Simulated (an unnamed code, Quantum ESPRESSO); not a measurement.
## Evanescent states of CaTiO3, cubic perovskite type, lattice constant set to 3.831 Å

It takes space group Pm-3m (No. 221, cubic). Conventional cell: a = 3.831 Å, b = 3.831 Å, c = 3.831 Å, α = 90.00°, β = 90.00°, γ = 90.00°. Ca has 12 O at 2.71 Å nearest. Nearest to O lie 2 Ti at 1.92 Å and 4 Ca at 2.71 Å. Ti has 6 O at 1.92 Å nearest. Farther neighbours and most contacts between anions are not listed.

```xyz
5
Lattice="3.8310 0.0000 0.0000 0.0000 3.8310 0.0000 0.0000 0.0000 3.8310" Properties=species:S:1:pos:R:3 pbc="T T T"
Ca    0.0000    0.0000    0.0000
O     1.9155    1.9155    0.0000
Ti    1.9155    1.9155    1.9155
O     1.9155    0.0000    1.9155
O     0.0000    1.9155    1.9155
```

```yaml
method: plane-wave DFT, LDA, PseudoDojo norm-conserving pseudopotentials (and 2 further levels or steps)
program: Quantum ESPRESSO 7.5 and the unnamed code
settings_of_one_run: cutoff 76 Ry, fixed occupations, nbnd 24, SCF threshold 1.00e-9 Ry, dojo-sr-lda-0.4.1-standard potentials, 6×6×6 k-mesh, mpi ranks 2, pools 2, omp threads 1
notes: A semilocal gap is too small, often by a third to a half and by more in narrow-gap crystals, so real barriers decay faster.
gap_on_the_scf_mesh: 1.87 eV
smallest_kappa_at_mid_gap_among_the_four_k_points_at_the_zone_centre: 0.241 Å⁻¹
peak_of_the_smallest_kappa_in_the_stop_band_at_the_zone_centre: 0.247 Å⁻¹
peak_of_the_smallest_kappa_in_the_stop_band_at_1_over_2_0: 0.283 Å⁻¹
peak_of_the_smallest_kappa_in_the_stop_band_at_1_over_2_1_over_2: 0.350 Å⁻¹
peak_of_the_smallest_kappa_in_the_stop_band_at_1_over_4_0: 0.269 Å⁻¹
energy_of_the_peak_at_the_zone_centre_over_the_highest_filled_level: 0.85 eV
peak_at_the_zone_centre_by_dft: 0.245 Å⁻¹
```

With a gap of 1.87 eV on the mesh, the smallest κ at mid-gap among the four k points, at the zone centre is 0.241 Å⁻¹ (LDA, PseudoDojo norm-conserving). For a barrier with the Fermi level at mid-gap the slowest state found, at the zone centre, loses a factor of ten in probability every 4.8 Å or so.

**Evanescent states of BN, zinc blende type, lattice constant set to 3.575 Å**

It takes space group F-43m (No. 216, cubic). The conventional cell has a = 3.575 Å, b = 3.575 Å, c = 3.575 Å, α = 90.00°, β = 90.00°, γ = 90.00°. B has 4 N at 1.55 Å nearest. Nearest to N lie 4 B at 1.55 Å. Farther neighbours and most contacts between anions are not listed.

```yaml
method: plane-wave DFT, LDA, GBRV ultrasoft pseudopotentials (and 2 further levels or steps)
program: Quantum ESPRESSO 7.5 and the unnamed code
settings_of_one_run: cutoff 40 Ry, fixed occupations, nbnd 12, SCF threshold 1.00e-9 Ry, gbrv-lda-1.5 potentials, 10×10×8 k-mesh, mpi ranks 2, pools 2, omp threads 1
notes: A semilocal gap is too small, often by a third to a half and by more in narrow-gap crystals, so real barriers decay faster.
gap_on_the_scf_mesh: 4.38 eV
smallest_kappa_at_mid_gap_among_the_four_k_points_at_1_over_2_1_over_2: 0.376 Å⁻¹
peak_of_the_smallest_kappa_in_the_stop_band_at_the_zone_centre: 0.483 Å⁻¹
peak_of_the_smallest_kappa_in_the_stop_band_at_1_over_4_0: 0.605 Å⁻¹
energy_of_the_peak_at_the_zone_centre_over_the_highest_filled_level: 3.12 eV
peak_at_the_zone_centre_by_dft: 0.484 Å⁻¹
```

With a gap of 4.38 eV on the mesh, the smallest κ at mid-gap among the four k points, at (1/2, 1/2) is 0.376 Å⁻¹ (LDA, GBRV ultrasoft). For a barrier with the Fermi level at mid-gap the slowest state found, at (1/2, 1/2), loses a factor of ten in probability every 3.1 Å or so.

Measured cost of this study's runs, whether or not they are used above (LDA), on shared hosts:

| program | run | formula | atoms | k-mesh | cutoff | hardware | wall time |
| --- | --- | --- | --- | --- | --- | --- | --- |
| unnamed code | SCF and transmission | BN | 4 | 10×10×8 | 420 eV | 2 threads of Intel Xeon 6975P-C (Granite Rapids) | 1.6 s |
| unnamed code | SCF and transmission | CaTiO3 | 5 | 6×6×6 | 420 eV | 2 threads of Intel Xeon 6975P-C (Granite Rapids) | 11 s |

Each time is that of one step. Some steps read the files of earlier runs, which need not all be listed here.

[Logs are printed without paths, hosts, clocks, repeated set-up lines and the standing remarks that a program may print on its own settings, such as how far it seeks lower states.]

[Hosts, paths, dates, database ids (printed as entryN), source tags and the programs' standing remarks are cut or masked in the printed files.]

[Maps of the electrostatic potential energy from the unnamed code leave out the sawtooth potential of an applied field or a dipole correction, so their vacuum need not be flat; planar profiles and work functions include it.]
